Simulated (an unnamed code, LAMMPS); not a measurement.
# Li+ triflate in propylene carbonate and dimethoxyethane at 290 K (166 atoms): cost and accuracy of settings, part 3 of 4

One fixed geometry of Li+ triflate in propylene carbonate and dimethoxyethane at 290 K (166 atoms) is solved on a ladder of settings. A setting counts as converged where the r.m.s. difference of forces stays under 1 % of the r.m.s. force.

unnamed code; Kohn-Sham DFT, PBE+D4, PAW (set soft_2), plane waves.

The cell: 42 C, 30 O, 84 H, 2 S, 6 F and 2 Li. The network of contacts between molecules at the start is that of the classical potential that made the cell. The density was typed from a rule of thumb and may lie off the real one at this temperature. Sampling is at Γ alone, for a cell whose shortest periodic width is 12 Å.

So far. Step 8 (Dispersion D3(BJ)+ATM): Forces differ from the reference by 9.5 meV/Å r.m.s., 1.0 % of their size; the pressure by +0.022 GPa. Step 9 (Cutoff 500 eV): Forces differ from the reference by 4.4 meV/Å r.m.s., 0.47 % of their size, within a tolerance of 1 %; the energy by -3.0 meV/atom.

## 10. Charge -1 (smearing 0.025 eV, spin polarised)

One electron is added with the atoms held, which probes the frontier levels; spin is allowed. Besides, the occupations change to fermi-dirac smearing of 0.025 eV.

Input file input.yaml:

```yaml
crystal:
  lattice:
    - [12.20435, 0.0, 0.0]
    - [0.0, 12.20435, 0.0]
    - [0.0, 0.0, 12.20435]
  atoms:
    [... the 166 atom lines of step 3 ...]
total_charge: -1
kpoints:
  mp_grid: { grid: [1, 1, 1] }
hamiltonian:
  xc: pbe
  dispersion: d4
scf:
  occupations: { method: fermi_dirac, width: 0.025 }
  lower_state_search: "off"
output:
  forces: true
  stress: true
  populations: intrinsic
  dos:
    method: { smearing: { sigma: 0.08 } }
    de: 0.1
    projected: { site_lists: { C: [C], F: [F], H: [H], Li: [Li], O: [O] } }
  eigenvalues: true
  write_density: true
  write_potential: true
  volumetric_format: npy
magnetization:
  spin_polarized: true
```

On the command line:

```
dft run input.yaml --threads 8 --pin off --max-ram 15872MiB --backend cpu --events-out ev --progress --plain --runs-dir out
```

Numbers of over 12 decimals in the logs are rounded to 6 here.

The program printed:

```text
[...]
Crystal: 166 atoms, lattice volume = 1817.791 Å³
Basis set: ecut = 420 eV, 35513 PW (Γ), exchange–correlation on 180×180×180 points (8 copies of the dense FFT grid, shifted against one another)
Bands: 413, of which v1, the nominal top of the filled ones, is band 247 counted from 1 (246 counted from 0)
Symmetry: 1 space group operations
[...]
k-points: 1
[...]
SCF iter   1: F=—  HF=-36071.450000 eV  |F-HF|=—  |Δ(HF+E_count)|=         —  Δρ=8.45e-2 (↑8.45e-2 ↓8.45e-2)  dr2=9.01e2  dr2_m=0.00e0  M=0.000 μB ∫|m|=0.000 μB  β_m=0.30  ethr=3.10e-3  ⟨swp⟩=5.0  Hψ=1731  notcnv=0  defer=100
[...]
spin=Collinear: Resta preconditioning applied to the charge; magnetization (m = ρ↑ − ρ↓) channel mixes plain (no charge-response kernel on spin).
SCF iter   2: F=—  HF=-35989.878645 eV  |F-HF|=—  |Δ(HF+E_count)|=    8.16e1  Δρ=4.52e-2 (↑4.52e-2 ↓4.52e-2)  dr2=1.14e2  dr2_m=0.00e0  M=0.000 μB ∫|m|=0.000 μB  β_m=0.31  ethr=3.10e-3  ⟨swp⟩=15.0  Hψ=1596  notcnv=0  defer=146
SCF iter   3: F=—  HF=-35964.394210 eV  |F-HF|=—  |Δ(HF+E_count)|=    2.55e1  Δρ=2.66e-2 (↑2.66e-2 ↓2.66e-2)  dr2=3.96e1  dr2_m=0.00e0  M=0.000 μB ∫|m|=0.000 μB  β_m=0.51  ethr=3.10e-3  ⟨swp⟩=4.0  Hψ=924  notcnv=0  defer=152
[...]
SCF iter  24: F=—  HF=-35950.800054 eV  |F-HF|=—  |Δ(HF+E_count)|=   2.11e-7  Δρ=3.53e-6 (↑3.53e-6 ↓3.53e-6)  dr2=2.36e-6  dr2_m=0.00e0  M=0.000 μB ∫|m|=0.000 μB  β_m=0.53  ethr=2.83e-10  ⟨swp⟩=2.0  Hψ=502  notcnv=0  defer=150
SCF iter  25: F=-35950.800054 eV  HF=-35950.800054 eV  |F-HF|=1.69e-8  |Δ(HF+E_count)|=   3.48e-8  Δρ=5.46e-7 (↑5.46e-7 ↓5.46e-7)  dr2=5.93e-8  dr2_m=0.00e0  M=0.000 μB ∫|m|=0.000 μB  ethr=2.03e-11  ⟨swp⟩=21.0  Hψ=3781  notcnv=0
SCF 1 converged in 25 iterations: F = -35950.800054 eV  dr2 = 5.93e-8
[...]
SCF converged after 25 iterations
Magnetization: 0.0000 μB (246.5000 up, 246.5000 down)
Absolute magnetization: 0.0000 μB (∫|ρ↑−ρ↓|)
[...]
Per-site moments (μB) at R_I (Å): [(0.0, 0.433335), (0.0, 0.578038), (0.0, 0.444082), (0.0, 0.437092), (0.0, 0.574965), (0.0, 0.424252), (0.0, 0.433335), (0.0, 0.459182), [...]
Free energy (F): -35950.800054 eV
[...]
Internal energy: -35950.752862 eV  (E = F + TS)
E sigma→0 (E₀):  -35950.776458 eV
Entropy (-TS):   -0.047192 eV (-0.284 meV/atom)
Fermi energy:    3.982051 eV
[...]
Σ components = -35950.800054   (vs F -35950.800054, Δ=0.00e0)
--- Forces (eV/Å), atoms counted from 1 ---
  atom   1  C      0.38813896     0.29699773    -2.15982963
  atom   2  O     -0.06801798    -1.28835553     1.67392750
  atom   3  C     -0.66325751    -1.56823464    -1.46979177
  atom   4  C     -0.64657078    -0.00287413     1.38736376
[...]
atom 166  Li    -0.91737475    -0.02191827    -0.00849745
  max |Σ_I F_I| component: 9.15e-5 eV/Å
--- Stress (GPa, compression-positive) ---
        2.195233      -0.096063      -0.278848
       -0.096064       0.815888       0.044954
       -0.278848       0.044953       1.077994
  P = ⅓ Tr σ = 1.3630 GPa (13.630 kbar)
--- Band table (eV) ---
[...]
--- intrinsic populations: 166 sites ---
  site symbol       q [e]    m [muB]
     0      C      4.3068     0.0000
     1      O      6.3946     0.0000
     2      C      4.1340     0.0000
[...]
165     Li      2.2746     0.0000
  spilling = -0.000000 (of n_electrons = 493.000000)
```

It took 18 s on 8 threads of Intel Xeon Platinum 8559C (Emerald Rapids), shared host; peak memory 4 GiB; 2.1 min of CPU time.

The program notes that spin was on with no starting moments.

Keys that differ from the reference: magnetization.spin_polarized = true, scf.lower_state_search = "off", scf.occupations.method = "fermi_dirac", scf.occupations.width = 0.025 and total_charge = -1.

Forces differ from the reference by 72 meV/Å r.m.s., 7.7 % of their size. It took 1.8 times the reference's time (shared host, so rough). The charged cell sits on a uniform background, and 4 levels, counted over both spins, are partly filled, with a moment of 0.00 μB; smearing, self-interaction or a start without moments can each leave the charge so.

Read from the output:

```yaml
free_energy: -35950.8001 eV
free_energy_per_atom: -216.5711 eV/atom
scf_cycles: 25
pressure: 1.363 GPa
r_m_s_force_component: 0.9128 eV/Å
longest_force: 5.029 eV/Å
fermi_energy: 3.982 eV
levels_partly_filled_by_over_2_per_cent: 4
```

Length of the force by element and coordination:

| element | coordination | atoms | mean length of the force (eV/Å) | spread | least | most |
| --- | --- | --- | --- | --- | --- | --- |
| C | all | 42 | 2.05 | 0.976 | 0.439 | 5.03 |
| C | 3 | 4 | 2.42 | 1.25 | 0.542 | 4.03 |
| C | 4 | 38 | 2.01 | 0.934 | 0.439 | 5.03 |
| F | all | 6 | 0.883 | 0.412 | 0.300 | 1.44 |
| H | all | 84 | 1.02 | 0.524 | 0.152 | 2.74 |
| Li | all | 2 | 0.665 | 0.253 | 0.412 | 0.918 |
| O | all | 30 | 1.38 | 0.580 | 0.470 | 2.61 |
| O | 1 | 7 | 1.12 | 0.431 | 0.541 | 1.81 |
| O | 2 | 16 | 1.43 | 0.644 | 0.470 | 2.61 |
| O | 3 | 7 | 1.54 | 0.461 | 0.845 | 2.19 |
| S | all | 2 | 2.61 | 0.551 | 2.06 | 3.17 |

Intrinsic-atomic-orbital charges by element and coordination:

```csv
element,coordination,atoms,mean charge (e),spread,least,most
C,all,42,-0.104,0.326,-0.564,0.648
C,3,4,0.632,0.0188,0.600,0.648
C,4,38,-0.182,0.233,-0.564,0.541
F,all,6,-0.272,0.0086,-0.288,-0.262
H,all,84,0.170,0.0173,0.126,0.200
Li,all,2,0.730,0.0043,0.725,0.734
O,all,30,-0.508,0.228,-0.976,-0.297
O,1,7,-0.813,0.215,-0.968,-0.458
O,2,16,-0.416,0.156,-0.976,-0.297
O,3,7,-0.412,0.0123,-0.434,-0.395
S,all,2,2.24,0.0173,2.23,2.26
```

Density of states as counts of states in windows of 1 eV (from the Fermi level), total and the larger projections:

```
from (eV)  to (eV)  total up  total down   C p   O p   H s  C s   F p
      -14      -13       9.6         9.6   4.5   2.2   2.4  2.5   5.6
      -13      -12       3.6         3.6   3.0   2.3   0.9  0.2   0.2
      -12      -11      21.9        21.9  19.1  12.7   6.9  1.3   0.7
      -11      -10      20.6        20.6  16.1  11.9   6.1  0.5   4.5
      -10       -9      29.1        29.1  18.2  16.4   7.7  0.5  10.7
       -9       -8      23.7        23.7  19.0  10.7   9.6  0.3   6.4
       -8       -7      20.9        20.9  16.8  12.8  10.2  0.3   0.2
       -7       -6      18.2        18.2   5.5  24.7   3.4  0.4   0.7
       -6       -5      15.0        15.0   3.0  22.6   3.5  0.1   0.2
       -5       -4       6.9         6.9   0.9  11.1   1.6  0.0   0.0
       -4       -1       0.0         0.0   0.0   0.0   0.0  0.0   0.0
       -1        0       0.2         0.2   0.1   0.0   0.1  0.1   0.0
        0        1      11.5        11.5   7.3   3.6   4.3  1.8   0.1
        1        2      18.2        18.2   9.1   2.3   7.5  3.1   1.0
        2        3      20.7        20.7   9.2   2.3   9.9  3.3   0.3
        3        4      23.0        23.0   9.7   3.0  10.0  3.6   0.3
        4        5      27.6        27.6  11.9   3.9  10.1  4.2   0.8
```

The curve was stored every 0.100 eV, coarse against its broadening of 0.08 eV, so these counts are rough.

Between -26 and -14 eV lie 124 more states.

The stored curve holds about 464 of the 493 electrons; the rest, give or take the few that broadening carries across the Fermi level, lie in deeper levels below its range.

Not all projections were asked for or kept, so they needn't add up to the total.

The levels nearest the highest filled one (over half full), pooled over k-points and spins:

```csv
level less the highest filled one (eV),occupation
-0.406,1
-0.406,1
-0.295,1
-0.295,1
0,1
0,1
4.41,0.431
4.41,0.431
4.47,0.067
4.47,0.067
4.56,0.002
4.56,0.002
```

Electrostatic potential energy in the bc plane at fractional x = 0.350, with atoms of H and C and O and F and Li within 0.2 Å of it. With pseudopotentials it is smooth inside the atoms' cores, unlike the true potential.

Ten even steps from '0' (-39 eV) to '9' (6 eV), each cell a mean:
```
8899999999999984002237999999866766
6777558999999972003789999999832411
6564003999999987446899999999988744
8776215899999998876789999999999988
9886201589999999865689999999999999
9875100113899999401689999999999999
9623545313899998200599999999999999
9856899989986568756999999999999999
9999999999973136999999999999987899
9999999999986568999999999999987899
9999996689999999999999999999988899
9999983389999999889999999998888999
9999998899999999865689999998899999
9999999999999999710058999999999999
9999999989999998631268899999999999
9998547888679997247889999999999999
9997327898889998789999999999999999
9998657899999999999999999999999999
9987201689999999999999999999999999
9832201689999999999999999999999999
9855777899999999999999999999999999
9999999999999999999999999999999999
9999999999999999996347999999999999
9999999999999998771004999999999999
```
Columns run along b (12.2 Å; values clipped at the 3rd and 97th percentile), rows up along c (12.2 Å). Atoms in or near the plane, at fractional coordinates: H at (0.20, 0.52), H at (0.08, 0.17), C at (0.54, 0.42), H at (0.48, 0.35), C at (0.16, 0.78), H at (0.88, 0.94), O at (0.52, 0.73), C at (0.49, 0.94), F at (0.58, 0.01), Li at (0.39, 0.64).

Valence density in the bc plane at fractional x = 0.350, with atoms of H and C and O and F and Li within 0.2 Å of it. It is the smooth field of the valence electrons, not physical close to the nuclei.

Ten steps, logarithmic in the rise over the least value, from '0' (0.00 × 1e0 e/Å³) to '9' (9.42 × 1e0 e/Å³), each cell a mean:
```
3221221000001234566775200000134444
5444664200000135665431000000256556
5546886310000123454211000000123455
3335675311000012343321110000001223
2224565543200012355422110000000011
2455666776410013687531000000000001
3576545676420024798631000000000001
2565322343213543465410000000011101
1222100111016872121100000000123210
0000001100003541110000000001234310
0000013321000112221000000001233211
0000024532100112333210000012332211
0000012322100012345432100012221110
0000011221100002356653200000100000
0012332222221013566543210000000000
0024665333431013554322100000000000
0025775322321001221100000000000000
0013554311100000000000000000000000
0134566531000000000000000000000000
0256666531000000000000110000000000
0245443320000000000000000000000000
0011111000000000001221000000000000
0000000000000111125774100000000000
1000000000001223347996200000011111
```
Columns run along b (12.2 Å), rows up along c (12.2 Å). Atoms in or near the plane, at fractional coordinates: H at (0.20, 0.52), H at (0.08, 0.17), C at (0.54, 0.42), H at (0.48, 0.35), C at (0.16, 0.78), H at (0.88, 0.94), O at (0.52, 0.73), C at (0.49, 0.94), F at (0.58, 0.01), Li at (0.39, 0.64).

## 11. Functional HSE06+D4

HSE06 mixes in a quarter of exact exchange at short range, which counters self-interaction, at a higher cost. Besides, the parameters of the dispersion term change with the functional.

This step: Kohn-Sham DFT, HSE06+D4, PAW (set soft_2), plane waves (unnamed code).

input.yaml, the sections that differ from step 10:

```yaml
hamiltonian:
  xc: hse06
  dispersion: d4
scf:
  occupations: { method: fixed }
output:
  forces: true
  stress: true
  populations: true
  dos:
    method: { smearing: { sigma: 0.15 } }
    de: 0.1
    projected: { site_lists: { C: [C], F: [F], H: [H], Li: [Li], O: [O] } }
  eigenvalues: true
# crystal, kpoints: as in step 10
# total_charge: removed
# magnetization: removed
```

The program printed:

```text
Warning: output.stress: scf.convergence.dr2_threshold = 1e-7 eV (the SCF's general default) is looser than the 1.6e-9 eV advised for a printed stress (1e-10 eV for each atom of the cell: 166, of which 16 are counted). What an SCF threshold leaves in a stress goes as its square root, and in the free energy as the threshold itself, and one threshold admits the most on a small cell: [...]
Warning: output.stress: scf.exx.energy_threshold = 1e-6 eV is looser than the 1.6e-7 eV advised for a stress under a hybrid functional (1e-8 eV for each atom of the cell: 166, of which 16 are counted). Every SCF of the exchange loop can meet its threshold on dr2 while the loop round them stops early: [...]
[...]
davidson cushion auto → on  (no smearing: the cushion is to keep the highest requested band from converging to the state above it; pin scf.eigensolver.cushion to override)
Crystal: 166 atoms, lattice volume = 1817.791 Å³
Basis set: ecut = 420 eV, 35513 PW (Γ), exchange–correlation on 180×180×180 points (8 copies of the dense FFT grid, shifted against one another)
Bands: 412, of which v1, the nominal top of the filled ones, is band 246 counted from 1 (245 counted from 0)
Symmetry: 1 space group operations
[...]
k-points: 1
[...]
SCF iter   1: F=—  HF=-35953.884992 eV  |F-HF|=—  |Δ(HF+E_count)|=         —  Δρ=5.43e-3  dr2=6.69e-1  ethr=1.77e-3  ⟨swp⟩=9.0  Hψ=2245  notcnv=0
[...]
iter 5 solved again at ethr=1.27e-7 eV; its pass at ethr=2.02e-6 eV (dr2=6.26e-4 eV) is discarded
SCF iter   5: F=-35953.752166 eV  HF=-35953.752037 eV  |F-HF|=1.29e-4  |Δ(HF+E_count)|=   9.83e-6  Δρ=2.55e-4  dr2=6.28e-4  ethr=1.27e-7  ⟨swp⟩=3.0  Hψ=2032  notcnv=0
SCF 1 stopped early in 5 iterations: F = -35953.752166 eV  dr2 = 6.28e-4
[...]
Exchange kernel: α = 0.2500, screened, ω = 0.2079 Å⁻¹, Wigner–Seitz truncation, v(0) = 984.4763 eV·Å³, q-mesh 1×1×1, nearest image of the exchange supercell L = 12.20 Å, pair-density grid 60×60×60, without the augmentation charges, whose exchange is taken in its separable form (sized by the pseudopotential files, [...]
Frozen-core exchange: fock
SCF iter   1: F=—  HF=-35951.236304 eV  |F-HF|=—  |Δ(HF+E_count)|=         —  Δρ=7.02e-3  dr2=7.39e-1  ethr=1.28e-6  ⟨swp⟩=11.0  Hψ=2490  notcnv=0
[...]
SCF iter   7: F=—  HF=-35951.136956 eV  |F-HF|=—  |Δ(HF+E_count)|=   8.13e-4  Δρ=7.08e-5  dr2=7.14e-5  ethr=7.69e-8  ⟨swp⟩=4.0  Hψ=1481  notcnv=0
SCF iter   8: F=-35951.136936 eV  HF=-35951.136939 eV  |F-HF|=3.13e-6  |Δ(HF+E_count)|=   1.65e-5  Δρ=2.50e-5  dr2=1.92e-5  ethr=1.18e-8  ⟨swp⟩=4.0  Hψ=1044  notcnv=0
SCF 2 stopped early in 8 iterations: F = -35951.136936 eV  dr2 = 1.92e-5
  Residual-converged pass: ⟨swp⟩=4.0  Hψ=1000  notcnv=0  max |occ|·‖R‖ = 5.9e-6 eV (tolerance 6.7e-6 eV)  dr2=1.92e-5  dr2_onsite=3.59e-7  max |Δocc| = 0.0e0
hybrid outer 1: dexx = +1.614e-1 eV, tail = 1.63e-4 eV
[...]
Frozen-core exchange: fock
SCF iter   1: F=—  HF=-35951.135804 eV  |F-HF|=—  |Δ(HF+E_count)|=         —  Δρ=5.54e-5  dr2=4.27e-5  ethr=1.66e-7  ⟨swp⟩=8.0  Hψ=1160  notcnv=0
[...]
SCF iter   5: F=-35951.135794 eV  HF=-35951.135794 eV  |F-HF|=2.75e-9  |Δ(HF+E_count)|=   7.32e-9  Δρ=6.37e-7  dr2=7.80e-9  ethr=1.10e-11 (applied; sched 7.00e-12)  ⟨swp⟩=3.0  Hψ=1045  notcnv=0
SCF 3 converged in 5 iterations: F = -35951.135794 eV  dr2 = 7.80e-9
[...]
hybrid outer 2: dexx = +2.916e-6 eV, tail = 3.85e-8 eV, Δε = 1.16e-3 eV (about 1.92e-5 eV left of the loop's levels), ΔF = 1.67e-2 eV/Å (tail 1.33e-3)
[...]
Frozen-core exchange: fock
SCF iter   1: F=—  HF=-35951.135795 eV  |F-HF|=—  |Δ(HF+E_count)|=         —  Δρ=1.26e-6  dr2=1.29e-8  ethr=3.92e-11  ⟨swp⟩=12.0  Hψ=1286  notcnv=0
SCF iter   2: F=-35951.135795 eV  HF=-35951.135795 eV  |F-HF|=8.51e-10  |Δ(HF+E_count)|=   3.09e-9  Δρ=3.26e-7  dr2=1.25e-9  ethr=9.64e-12 (applied; sched 2.55e-12)  ⟨swp⟩=3.0  Hψ=917  notcnv=0
SCF 4 converged in 2 iterations: F = -35951.135795 eV  dr2 = 1.25e-9
[...]
hybrid SCF converged: 3 outer / 15 inner (+5 warm-up), last move |dexx| = 1.60e-9 eV, tail = 2.68e-9 eV
Stability not checked: this state was not tested for a lower state beside it, because the functional holds exact exchange (a hybrid, or Hartree-Fock), whose exchange loop this test does not read (fock_operator; see scf.lower_state_search)
Free energy (F): -35951.135795 eV
Frozen-core exchange: fock
[...]
Internal energy: -35951.135795 eV  (E = F + TS)
E sigma→0 (E₀):  -35951.135795 eV
Fermi energy:    -1.626460 eV
[...]
Σ components = -35951.135795   (vs F -35951.135795, Δ=-7.28e-12)
--- Forces (eV/Å), atoms counted from 1 ---
  atom   1  C      0.64408418     0.26832789    -2.20533903
  atom   2  O     -0.48379987    -1.70090887     1.95182291
  atom   3  C     -0.71912458    -1.41664901    -1.65222958
  atom   4  C     -0.39461558     0.16327406     1.51465000
[...]
atom 166  Li    -0.90558862    -0.00078900     0.03497702
  max |Σ_I F_I| component: 7.38e-5 eV/Å
--- Stress (GPa, compression-positive) ---
       -0.726165      -0.379184      -0.261684
       -0.379185      -2.504774       0.137856
       -0.261684       0.137855      -1.537474
  P = ⅓ Tr σ = -1.5895 GPa (-15.895 kbar)
--- Band table (eV) ---
[...]
--- Löwdin populations: 166 sites ---
  site symbol       q [e]
     0      C      4.2096
     1      O      6.3671
     2      C      4.0501
[...]
165     Li      2.2331
  spilling = 0.014229 (of n_electrons = 492.000000)
```

Wall time 2.2 min (8 threads); peak memory 6 GiB; 17 min of CPU time.

The program notes that the exchange threshold is loose for the stress and the SCF threshold is loose for the stress.

Forces differ from the reference by 308 meV/Å r.m.s., 33 % of their size; the pressure by -2.9 GPa and the gap by +1.8 eV. It took 2.2 min and 20 cycles; the reference's time can't be set against it, since the two runs asked for unlike analyses.

The run gave:

```yaml
free_energy: -35951.1358 eV
free_energy_per_atom: -216.5731 eV/atom
scf_cycles: 20
pressure: -1.589 GPa
r_m_s_force_component: 1.024 eV/Å
longest_force: 5.111 eV/Å
fermi_energy: -1.626 eV
spacing_of_highest_filled_and_lowest_empty_level: 5.977 eV
spilling_of_the_projection: 0.01423
```

Length of the force by element and coordination:

| element | coordination | atoms | mean length of the force (eV/Å) | spread | least | most |
| --- | --- | --- | --- | --- | --- | --- |
| C | all | 42 | 2.20 | 1.05 | 0.297 | 5.11 |
| C | 3 | 4 | 2.81 | 1.57 | 0.297 | 4.65 |
| C | 4 | 38 | 2.13 | 0.961 | 0.448 | 5.11 |
| F | all | 6 | 1.81 | 0.510 | 1.16 | 2.50 |
| H | all | 84 | 1.04 | 0.496 | 0.227 | 2.51 |
| Li | all | 2 | 0.631 | 0.275 | 0.356 | 0.906 |
| O | all | 30 | 1.78 | 0.881 | 0.431 | 3.53 |
| O | 1 | 7 | 1.56 | 0.718 | 0.808 | 2.97 |
| O | 2 | 16 | 1.86 | 1.00 | 0.431 | 3.53 |
| O | 3 | 7 | 1.79 | 0.672 | 0.960 | 2.79 |
| S | all | 2 | 3.27 | 0.595 | 2.68 | 3.87 |

Löwdin charges by element and coordination (they lack the spilled electrons, 0.042 e an atom on average):

```
element  coordination  atoms  mean charge (e)  spread   least    most
      C           all     42          -0.0069   0.335  -0.469   0.768
      C             3      4            0.757   0.007   0.749   0.768
      C             4     38          -0.0874   0.237  -0.469   0.688
      F           all      6           -0.243   0.009  -0.259  -0.232
      H           all     84            0.190  0.0186   0.138   0.223
     Li           all      2            0.763  0.0041   0.759   0.767
      O           all     30           -0.450   0.191  -0.843  -0.246
      O             1      7           -0.702   0.176  -0.832  -0.403
      O             2     16           -0.369   0.134  -0.843  -0.246
      O             3      7           -0.382  0.0117  -0.407  -0.367
      S           all      2             2.37  0.0169    2.35    2.39
```

States in the cell by windows of 1 eV, zero at the Fermi level; the larger projections on atomic orbitals stand beside the total:

```csv
from (eV),to (eV),total,O p,C p,H s,F p
-10,-9,14.4,1.1,3.1,1.7,5.4
-9,-8,10.9,4.0,3.4,1.0,0.6
-8,-7,31.3,9.2,13.8,5.1,0.5
-7,-6,41.8,11.6,15.2,5.2,7.3
-6,-5,59.3,19.0,17.7,7.3,10.3
-5,-4,42.4,10.9,17.5,8.6,3.9
-4,-3,35.8,7.4,17.2,9.8,0.1
-3,-2,36.3,19.7,9.2,5.7,0.1
-2,-1,37.3,26.4,5.3,3.4,0.7
-1,0,23.3,17.2,2.1,3.6,0.0
0,1,1.1,0.8,0.2,0.2,0.0
1,5,0.0,0.0,0.0,0.0,0.0
```

With fixed occupations the program's Fermi level is the highest filled level; weight inside the gap is the broadening of levels at its edges.

Between -26 and -10 eV lie 138 more states.

Not all projections were asked for or kept, so they needn't add up to the total.

The levels nearest the highest filled one (over half full), pooled over k-points and spins:

```
level less the highest filled one (eV)  occupation
                                -0.526           2
                                -0.451           2
                                -0.442           2
                                -0.364           2
                                -0.240           2
                                     0           2
                                  5.98           0
                                  6.05           0
                                  6.32           0
                                  6.41           0
                                  6.58           0
                                  6.62           0
```

(Part 3 of 4 ends here.)

[Logs are printed without paths, hosts, clocks, repeated set-up lines and the standing remarks that a program may print on its own settings, such as how far it seeks lower states.]

[Hosts, paths, dates, database ids (printed as entryN), source tags and the programs' standing remarks are cut or masked in the printed files.]
